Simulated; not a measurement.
# Dielectric response of CaF2 (110) films, part 6 of 7

How well do thin fluorite CaF2 (110) films screen a perpendicular field?

Plane-wave DFT, PBE, built-in PAW (the session's first sound run).

So far, distance between the outer atoms (Å): step 6 (response with the atoms held, 12 atoms, units 4) 5.92; step 19 (18 atoms, units 6) 9.84; step 27 (21 atoms, units 7) 11.8; step 32 (27 atoms, units 9) 15.7.

### 35. Response with the atoms relaxed, 27 atoms, units 9

This step: plane-wave DFT, PBE, built-in PAW; response to a field along the normal, atoms relaxed.

Local field over the applied field, running mean. From the potentials at -0.05 and 0.05 V/Å; running mean over 1.93 Å, taken twice. The local field over applied field by z:

```
z (Å)  local field over applied field
  4.0                           1.000
  4.5                           1.000
  5.0                           0.998
  5.5                           0.994
  6.0                           0.980
  6.5                           0.920
  7.0                           0.823
  7.5                           0.682
  8.0                           0.452
  8.5                           0.292
  9.0                           0.117
  9.5                         -0.0262
 10.0                         0.00631
 10.5                          0.0131
 11.0                          0.0964
 11.5                           0.183
 12.0                           0.162
 12.5                           0.153
 13.0                           0.113
 13.5                          0.0835
 14.0                          0.0956
 14.5                          0.0986
 15.0                           0.114
 15.5                           0.123
 16.0                           0.115
 16.5                           0.117
 17.0                           0.116
 17.5                           0.116
 18.0                           0.123
 18.5                           0.112
 19.0                          0.0977
 19.5                          0.0948
 20.0                          0.0837
 20.5                           0.119
 21.0                           0.155
 21.5                           0.164
 22.0                           0.182
 22.5                          0.0834
 23.0                          0.0103
 23.5                         0.00285
 24.0                         -0.0173
 24.5                           0.138
 25.0                           0.307
 25.5                           0.479
 26.0                           0.704
 26.5                           0.835
 27.0                           0.931
 27.5                           0.983
 28.0                           0.995
 28.5                           0.999
 29.0                           1.000
```

The induced dipole is that of a conductor 16.24 Å thick.

### 36. Relaxation, 36 atoms, units 12

This step: plane-wave DFT, PBE, built-in PAW.

System of this step: CaF2 (110), 12 units. The cell holds 36 atoms: 12 Ca and 24 F. Its edges and angles: a = 3.861 Å, b = 5.460 Å, c = 39.234 Å, α = 90.0°, β = 90.0°, γ = 90.0°. It derives from CaF2 (fluorite CaF2). Vacuum lies along c.

The next thickness, treated alike, so that differences show the interior and the faces cancel.

Input file input.yaml:

```yaml
crystal:
  lattice:
    - [3.86080303, 0.0, 0.0]
    - [0.0, 5.46, 0.0]
    - [0.0, 0.0, 39.234416639]
  atoms:
    - { symbol: Ca, position: [0.5, 0.5, 0.2293904376] }
    - { symbol: F, position: [0.0, 0.75, 0.2293904376] }
    - { symbol: F, position: [0.0, 0.25, 0.2293904376] }
    - { symbol: Ca, position: [0.0, 0.0, 0.2785921762] }
    - { symbol: F, position: [0.5, 0.25, 0.2785921762] }
    - { symbol: F, position: [0.5, 0.75, 0.2785921762] }
    - { symbol: Ca, position: [0.5, 0.5, 0.3277939148] }
    - { symbol: F, position: [0.0, 0.75, 0.3277939148] }
    - { symbol: F, position: [0.0, 0.25, 0.3277939148] }
    - { symbol: Ca, position: [0.0, 0.0, 0.3769956534] }
    - { symbol: F, position: [0.5, 0.25, 0.3769956534] }
    - { symbol: F, position: [0.5, 0.75, 0.3769956534] }
    - { symbol: Ca, position: [0.5, 0.5, 0.4261973921] }
    - { symbol: F, position: [0.0, 0.75, 0.4261973921] }
    - { symbol: F, position: [0.0, 0.25, 0.4261973921] }
    - { symbol: Ca, position: [0.0, 0.0, 0.4753991307] }
    - { symbol: F, position: [0.5, 0.25, 0.4753991307] }
    - { symbol: F, position: [0.5, 0.75, 0.4753991307] }
    - { symbol: Ca, position: [0.5, 0.5, 0.5246008693] }
    - { symbol: F, position: [0.0, 0.75, 0.5246008693] }
    - { symbol: F, position: [0.0, 0.25, 0.5246008693] }
    - { symbol: Ca, position: [0.0, 0.0, 0.5738026079] }
    - { symbol: F, position: [0.5, 0.25, 0.5738026079] }
    - { symbol: F, position: [0.5, 0.75, 0.5738026079] }
    - { symbol: Ca, position: [0.5, 0.5, 0.6230043466] }
    - { symbol: F, position: [0.0, 0.75, 0.6230043466] }
    - { symbol: F, position: [0.0, 0.25, 0.6230043466] }
    - { symbol: Ca, position: [0.0, 0.0, 0.6722060852] }
    - { symbol: F, position: [0.5, 0.25, 0.6722060852] }
    - { symbol: F, position: [0.5, 0.75, 0.6722060852] }
    - { symbol: Ca, position: [0.5, 0.5, 0.7214078238] }
    - { symbol: F, position: [0.0, 0.75, 0.7214078238] }
    - { symbol: F, position: [0.0, 0.25, 0.7214078238] }
    - { symbol: Ca, position: [0.0, 0.0, 0.7706095624] }
    - { symbol: F, position: [0.5, 0.25, 0.7706095624] }
    - { symbol: F, position: [0.5, 0.75, 0.7706095624] }
kpoints:
  mp_grid: { grid: [8, 6, 1] }
hamiltonian:
  xc: pbe
scf:
  occupations: { method: fixed }
  convergence: { dr2_threshold: 1.0e-09 }
efield:
  axis: 3
  dipole_correction: true
  ramp_position: 0.97
  ramp_width: 0.06
relax:
  f_tol: 0.003
  max_steps: 100
output:
  write_potential: true
  write_density: true
  volumetric_format: npy
```

Command:

```bash
$ dft run input.yaml --threads 16 --pin off --max-ram 32768MiB --backend cpu --events-out ev --progress --plain --runs-dir out
```

Numbers of over 12 decimals in the logs are rounded to 6 here.

Log:

```text
[...]
Crystal: 36 atoms, lattice volume = 827.061 Å³
Basis set: ecut = 420 eV, 16189 PW (Γ), exchange–correlation on 54×80×540 points (8 copies of the dense FFT grid, shifted against one another)
Bands: 180, of which v1, the nominal top of the filled ones, is band 144 counted from 1 (143 counted from 0)
Symmetry: 4 space group operations
k-points: 20 of 48
[...]
- { symbol: Ca, position: [0, 0, 0.674324] }
[...]
- { symbol: Ca, position: [0.5, 0.500000, 0.727559] }
    - { symbol: F, position: [0, 0.749873, 0.724735] }
    - { symbol: F, position: [0, 0.250127, 0.724735] }
    - { symbol: Ca, position: [0, 0, 0.770832] }
    - { symbol: F, position: [0.5, 0.238789, 0.775499] }
    - { symbol: F, position: [0.5, 0.761211, 0.775499] }
[key lines of the parts left out:]
SCF converged after 7 iterations
Free energy (F): -41276.152394 eV
Fermi energy:    -0.447418 eV
Dipole field:    D = -0.000001 V/Å  (p = -0.000003 e·Å, saw-weighted, corrected)
Work function:   Φ+ = 6.7215 eV   Φ− = 6.7217 eV
```

Run time: 3.1 min. Hardware: 16 threads of Arm Neoverse V1, shared host; peak memory 10 GiB; 48 min of CPU time.

Running mean over 1.93 Å of the planar mean; the ramp of the sawtooth is left out. Electron's electrostatic potential energy less the highest filled level against z:

```
z (Å)  electron's electrostatic potential energy less the highest filled level (eV)
    4                                                                          6.72
    6                                                                          6.72
    8                                                                          2.88
   10                                                                         -1.45
   12                                                                        -0.213
   14                                                                        -0.692
   16                                                                        -0.506
   18                                                                        -0.599
   20                                                                        -0.568
   22                                                                        -0.609
   24                                                                        -0.578
   26                                                                        -0.663
   28                                                                        -0.509
   30                                                                        -0.895
   32                                                                          6.33
   34                                                                          6.72
```

The relaxation took 6 steps and lowered the energy by 0.35 eV; the largest force on the free atoms ends at 0.0015 eV/Å.

The gap is 5.72 eV, with the valence edge 6.72 eV and the conduction edge 1.01 eV under the upper vacuum level.

### 37. Side by side

Times are for 16 threads of Arm Neoverse V1, shared host. The runs compared:

```
no.  units  gap by band count (eV)  ionisation energy, upper face (eV)  electron affinity, upper face (eV)     time  memory (GiB)
  1      4                   5.737                               6.822                               1.085     22 s           2.5
  2      5                   5.643                               6.678                               1.035     32 s           3.2
  3      6                   5.714                               6.739                               1.025     46 s           4.0
  4      7                   5.700                               6.714                               1.014     67 s           4.8
  5      9                   5.713                               6.720                               1.008  1.9 min           6.8
  6     12                   5.716                               6.722                               1.005  3.1 min            10
```

The valence density, planar mean (4) oscillates, so the rows of the table below give means over windows of 1.93 Å about each position, cut where the curve ends. Its maxima inside the range that stand out by 2 % of the span (Å: e/Å³): 8.9: 1.19, 10.9: 1.20, 12.9: 1.20, 14.9: 1.19. Its minima: 10.0: 0.171, 11.9: 0.112, 13.8: 0.171.

The runs together. The valence density, planar mean by z; means over each step:

```
z (Å)  4 (e/Å³)  5 (e/Å³)  6 (e/Å³)  7 (e/Å³)  9 (e/Å³)  12 (e/Å³)
 4.83    5.6e-6    6.4e-6    6.5e-6    7.0e-6    7.6e-6     8.9e-6
 6.76   0.00285   0.00309   0.00334   0.00355   0.00390    0.00475
 8.69     0.551     0.553     0.558     0.558     0.563      0.567
10.62     0.600     0.601     0.597     0.597     0.596      0.595
12.55     0.575     0.581     0.582     0.582     0.583      0.586
14.48     0.598     0.583     0.586     0.586     0.587      0.587
16.41    0.0328     0.594     0.577     0.585     0.585      0.585
18.34    4.1e-5    0.0367     0.598     0.578     0.584      0.587
20.27         0    4.6e-5    0.0394     0.597     0.585      0.583
22.20         0         0    4.8e-5    0.0426     0.576      0.584
```

### 38. Single point on the relaxed film, 36 atoms, units 12

The next thickness, treated alike, so that differences show the interior and the faces cancel.

Input file input.yaml:

```yaml
crystal:
  lattice:
    - [3.86080303, 0.0, 0.0]
    - [0.0, 5.46, 0.0]
    - [0.0, 0.0, 39.234416639]
  atoms:
    - { symbol: Ca, position: [0.5, 0.5, 0.2291676243] }
    - { symbol: F, position: [0.0, 0.7387893574, 0.2245006641] }
    - { symbol: F, position: [0.0, 0.2612106426, 0.2245006641] }
    - { symbol: Ca, position: [0.0, 0.0, 0.2724409297] }
    - { symbol: F, position: [0.5, 0.2498730124, 0.2752654251] }
    - { symbol: F, position: [0.5, 0.7501269876, 0.2752654251] }
    - { symbol: Ca, position: [0.5, 0.5, 0.3256761359] }
    - { symbol: F, position: [0.0, 0.7509378899, 0.3245833956] }
    - { symbol: F, position: [0.0, 0.2490621101, 0.3245833956] }
    - { symbol: Ca, position: [0.0, 0.0, 0.3744867383] }
    - { symbol: F, position: [0.5, 0.250900792, 0.3749735175] }
    - { symbol: F, position: [0.5, 0.749099208, 0.3749735175] }
    - { symbol: Ca, position: [0.5, 0.5, 0.4250906006] }
    - { symbol: F, position: [0.0, 0.7510126516, 0.4248770411] }
    - { symbol: F, position: [0.0, 0.2489873484, 0.4248770411] }
    - { symbol: Ca, position: [0.0, 0.0, 0.4748786104] }
    - { symbol: F, position: [0.5, 0.2509856815, 0.4750012451] }
    - { symbol: F, position: [0.5, 0.7490143185, 0.4750012451] }
    - { symbol: Ca, position: [0.5, 0.5, 0.5251213822] }
    - { symbol: F, position: [0.0, 0.7509856828, 0.5249987604] }
    - { symbol: F, position: [0.0, 0.2490143172, 0.5249987604] }
    - { symbol: Ca, position: [0.0, 0.0, 0.5749093936] }
    - { symbol: F, position: [0.5, 0.2510126472, 0.5751229632] }
    - { symbol: F, position: [0.5, 0.7489873528, 0.5751229632] }
    - { symbol: Ca, position: [0.5, 0.5, 0.6255132581] }
    - { symbol: F, position: [0.0, 0.7509007898, 0.6250264837] }
    - { symbol: F, position: [0.0, 0.2490992102, 0.6250264837] }
    - { symbol: Ca, position: [0.0, 0.0, 0.6743238626] }
    - { symbol: F, position: [0.5, 0.2509378882, 0.6754166038] }
    - { symbol: F, position: [0.5, 0.7490621118, 0.6754166038] }
    - { symbol: Ca, position: [0.5, 0.5, 0.7275590701] }
    - { symbol: F, position: [0.0, 0.7498730128, 0.7247345742] }
    - { symbol: F, position: [0.0, 0.2501269872, 0.7247345742] }
    - { symbol: Ca, position: [0.0, 0.0, 0.770832375] }
    - { symbol: F, position: [0.5, 0.2387893579, 0.7754993356] }
    - { symbol: F, position: [0.5, 0.7612106421, 0.7754993356] }
kpoints:
  mp_grid: { grid: [8, 6, 1] }
hamiltonian:
  xc: pbe
scf:
  occupations: { method: fixed }
  convergence: { dr2_threshold: 1.0e-09 }
efield:
  axis: 3
  dipole_correction: true
  ramp_position: 0.97
  ramp_width: 0.06
output:
  eigenvalues: true
  dos: { projected: true, e_range: [-7, 7] }
  write_potential: true
  write_density: true
  volumetric_format: npy
checkpoint:
  write: end12.run
  compress: false
  write_wavefunctions: false
```

Log:

```text
[...]
Crystal: 36 atoms, lattice volume = 827.061 Å³
Basis set: ecut = 420 eV, 16189 PW (Γ)
Bands: 180, of which v1, the nominal top of the filled ones, is band 144 counted from 1 (143 counted from 0)
Symmetry: 4 space group operations
k-points: 20 of 48
[...]
k-point 1: bands = [... 140 lower, -1.1526, -1.1453, -0.5949, -0.5945, 5.4111, 5.4168, 6.4669, 6.5856, ... 32 higher]
  k-point 2: bands = [... 140 lower, -1.2040, -1.2004, -0.9494, -0.9491, 5.7871, 5.7918, 6.9126, 7.1310, ... 32 higher]
  k-point 19: bands = [... 140 lower, -1.1368, -1.1366, -1.1270, -1.1267, 7.3236, 7.3240, 7.3473, 7.3476, ... 32 higher]
[key lines of the parts left out:]
SCF converged after 9 iterations
Free energy (F): -41276.154271 eV
Fermi energy:    -0.447286 eV
Dipole field:    D = 0.000008 V/Å  (p = 0.000037 e·Å, saw-weighted, corrected)
Work function:   Φ+ = 6.7212 eV   Φ− = 6.7217 eV
```

Run time: 52 s. Hardware: 16 threads; peak memory 10 GiB.

Running mean over 1.93 Å of the planar mean; the ramp of the sawtooth is left out. Table of electron's electrostatic potential energy less the highest filled level by z:

z (Å), electron's electrostatic potential energy less the highest filled level (eV) and a bar from the least value:
```
        4       6.72 ##############################
        5       6.72 ##############################
        6       6.72 ##############################
        7       6.56 #############################
        8       2.88 ################
        9      -0.56 ###
       10      -1.45 
       11      -0.74 ###
       12      -0.21 #####
       13      -0.65 ###
       14      -0.69 ###
       15      -0.67 ###
       16      -0.51 ###
       17      -0.66 ###
       18      -0.60 ###
       19      -0.64 ###
       20      -0.57 ###
       21      -0.66 ###
       22      -0.61 ###
       23      -0.58 ###
       24      -0.58 ###
       25      -0.74 ###
       26      -0.66 ###
       27      -0.33 ####
       28      -0.51 ###
       29      -1.38 
       30      -0.90 ##
       31       1.56 ###########
       32       6.33 #############################
       33       6.71 ##############################
       34       6.72 ##############################
       35       6.72 ##############################
```

The gap is 5.72 eV, with the valence edge 6.72 eV and the conduction edge 1.00 eV under the upper vacuum level.

### 39. Single point, 36 atoms, units 12, field 0.05 V/Å

input.yaml, as its differences from that of step 38:

```diff
@@ -48,3 +48,3 @@
   occupations: { method: fixed }
-  convergence: { dr2_threshold: 1.0e-09 }
+  convergence: { dr2_threshold: 1.0e-10 }
 efield:
@@ -54,5 +54,4 @@
   ramp_width: 0.06
+  amplitude: 0.05
 output:
-  eigenvalues: true
-  dos: { projected: true, e_range: [-7, 7] }
   write_potential: true
@@ -60,5 +59 @@
   volumetric_format: npy
-checkpoint:
-  write: end12.run
-  compress: false
-  write_wavefunctions: false
```

Log:

```text
[...]
Crystal: 36 atoms, lattice volume = 827.061 Å³
Basis set: ecut = 420 eV, 16189 PW (Γ)
Bands: 180, of which v1, the nominal top of the filled ones, is band 144 counted from 1 (143 counted from 0)
Symmetry: 4 space group operations
k-points: 20 of 48
[...]
k-point 0: bands = [... 140 lower, -0.9720, -0.8496, -0.6836, -0.2114, 4.9668, 5.5717, 6.1247, 6.3282, ... 32 higher]
  k-point 1: bands = [... 140 lower, -1.0079, -0.9808, -0.8308, -0.3586, 5.1063, 5.7155, 6.2864, 6.5404, ... 32 higher]
  k-point 2: bands = [... 140 lower, -1.1848, -1.0938, -0.9908, -0.7135, 5.4808, 6.0932, 6.7056, 6.8842, ... 32 higher]
  k-point 19: bands = [... 140 lower, -1.1209, -1.1018, -0.9517, -0.8988, 7.0543, 7.1518, 7.2438, 7.4124, ... 32 higher]
[key lines of the parts left out:]
SCF converged after 13 iterations
Free energy (F): -41276.156228 eV
Fermi energy:    -0.211389 eV
Dipole field:    D = 0.017119 V/Å  (p = 0.078243 e·Å, saw-weighted, corrected)
```

Elapsed: 60 s, on 16 threads; peak memory 10 GiB.

The dipole is 0.0782 e·Å, and the gap on the mesh 5.178 eV.

### 40. Atoms held, 36 atoms, units 12, field -0.05 V/Å

input.yaml, as its differences from that of step 39:

```diff
@@ -54,3 +54,3 @@
   ramp_width: 0.06
-  amplitude: 0.05
+  amplitude: -0.05
 output:
```

Log:

```text
[...]
Crystal: 36 atoms, lattice volume = 827.061 Å³
Basis set: ecut = 420 eV, 16189 PW (Γ)
Bands: 180, of which v1, the nominal top of the filled ones, is band 144 counted from 1 (143 counted from 0)
Symmetry: 4 space group operations
k-points: 20 of 48
[...]
k-point 0: bands = [... 140 lower, -0.9717, -0.8494, -0.6839, -0.2111, 4.9670, 5.5717, 6.1215, 6.3273, ... 32 higher]
  k-point 1: bands = [... 140 lower, -1.0077, -0.9804, -0.8311, -0.3583, 5.1065, 5.7154, 6.2827, 6.5399, ... 32 higher]
  k-point 2: bands = [... 140 lower, -1.1851, -1.0935, -0.9905, -0.7132, 5.4809, 6.0932, 6.7019, 6.8838, ... 32 higher]
  k-point 19: bands = [... 140 lower, -1.1206, -1.1016, -0.9514, -0.8984, 7.0539, 7.1516, 7.2436, 7.4123, ... 32 higher]
[key lines of the parts left out:]
SCF converged after 13 iterations
Free energy (F): -41276.156224 eV
Fermi energy:    -0.211065 eV
Dipole field:    D = -0.017102 V/Å  (p = -0.078165 e·Å, saw-weighted, corrected)
```

Run time: 60 s. Hardware: 16 threads; peak memory 10 GiB; 16 min of CPU time.

The dipole is -0.0782 e·Å, and the gap on the mesh 5.178 eV.

### 41. Response with the atoms held, 36 atoms, units 12

This step: plane-wave DFT, PBE, built-in PAW; response to a field along the normal, atoms held.

Local field over the applied field, running mean. From the potentials at -0.05 and 0.05 V/Å; running mean over 1.93 Å, taken twice. Table of local field over applied field by z:

z (Å), local field over applied field and a bar from the least value:
```
        4      1.000 ##############################
        5      0.998 ##############################
        6      0.981 #############################
        7      0.879 ########################
        8      0.651 ############
        9      0.460 ##
       10      0.419 
       11      0.438 #
       12      0.446 #
       13      0.440 #
       14      0.438 #
       15      0.441 #
       16      0.441 #
       17      0.440 #
       18      0.440 #
       19      0.441 #
       20      0.441 #
       21      0.440 #
       22      0.440 #
       23      0.441 #
       24      0.441 #
       25      0.439 #
       26      0.439 #
       27      0.445 #
       28      0.442 #
       29      0.422 
       30      0.438 #
       31      0.595 #########
       32      0.834 #####################
       33      0.969 ############################
       34      0.997 ##############################
```

The induced dipole is that of a conductor 13.43 Å thick.

### 42. Electronic ε from the series

This step: plane-wave DFT, PBE, built-in PAW; permittivity from the thickness series, atoms held.

Each added layer adds t(1 − 1/ε) to the dipole term, so the slope against thickness gives ε without a choice of where the film ends.

Numbers from this step:

* slope: 0.5601
* intercept of the fit: 1.321 Å
* ε of the interior: 2.273

The equivalent conductor thickness by distance between the outer atoms:

```
distance between the outer atoms (Å)  equivalent conductor thickness (Å)
                                5.92                                4.62
                                7.87                                5.74
                                9.84                                6.83
                               11.80                                7.93
                               15.73                                10.1
                               21.62                                13.4
```

By hand, from the thinnest and the thickest film: slope = (13.426 − 4.624) / (21.618 − 5.918) = 0.561, so ε = 1/(1 − 0.561) = 2.28.

(Continued in part 7 of 7.)

[Logs are printed without paths, hosts, clocks, repeated set-up lines and the standing remarks that a program may print on its own settings, such as how far it seeks lower states.]

[Hosts, paths, dates, database ids (printed as entryN), source tags and the programs' standing remarks are cut or masked in the printed files.]

[Maps of the electrostatic potential energy from the program leave out the sawtooth potential of an applied field or a dipole correction, so their vacuum need not be flat; planar profiles and work functions include it.]
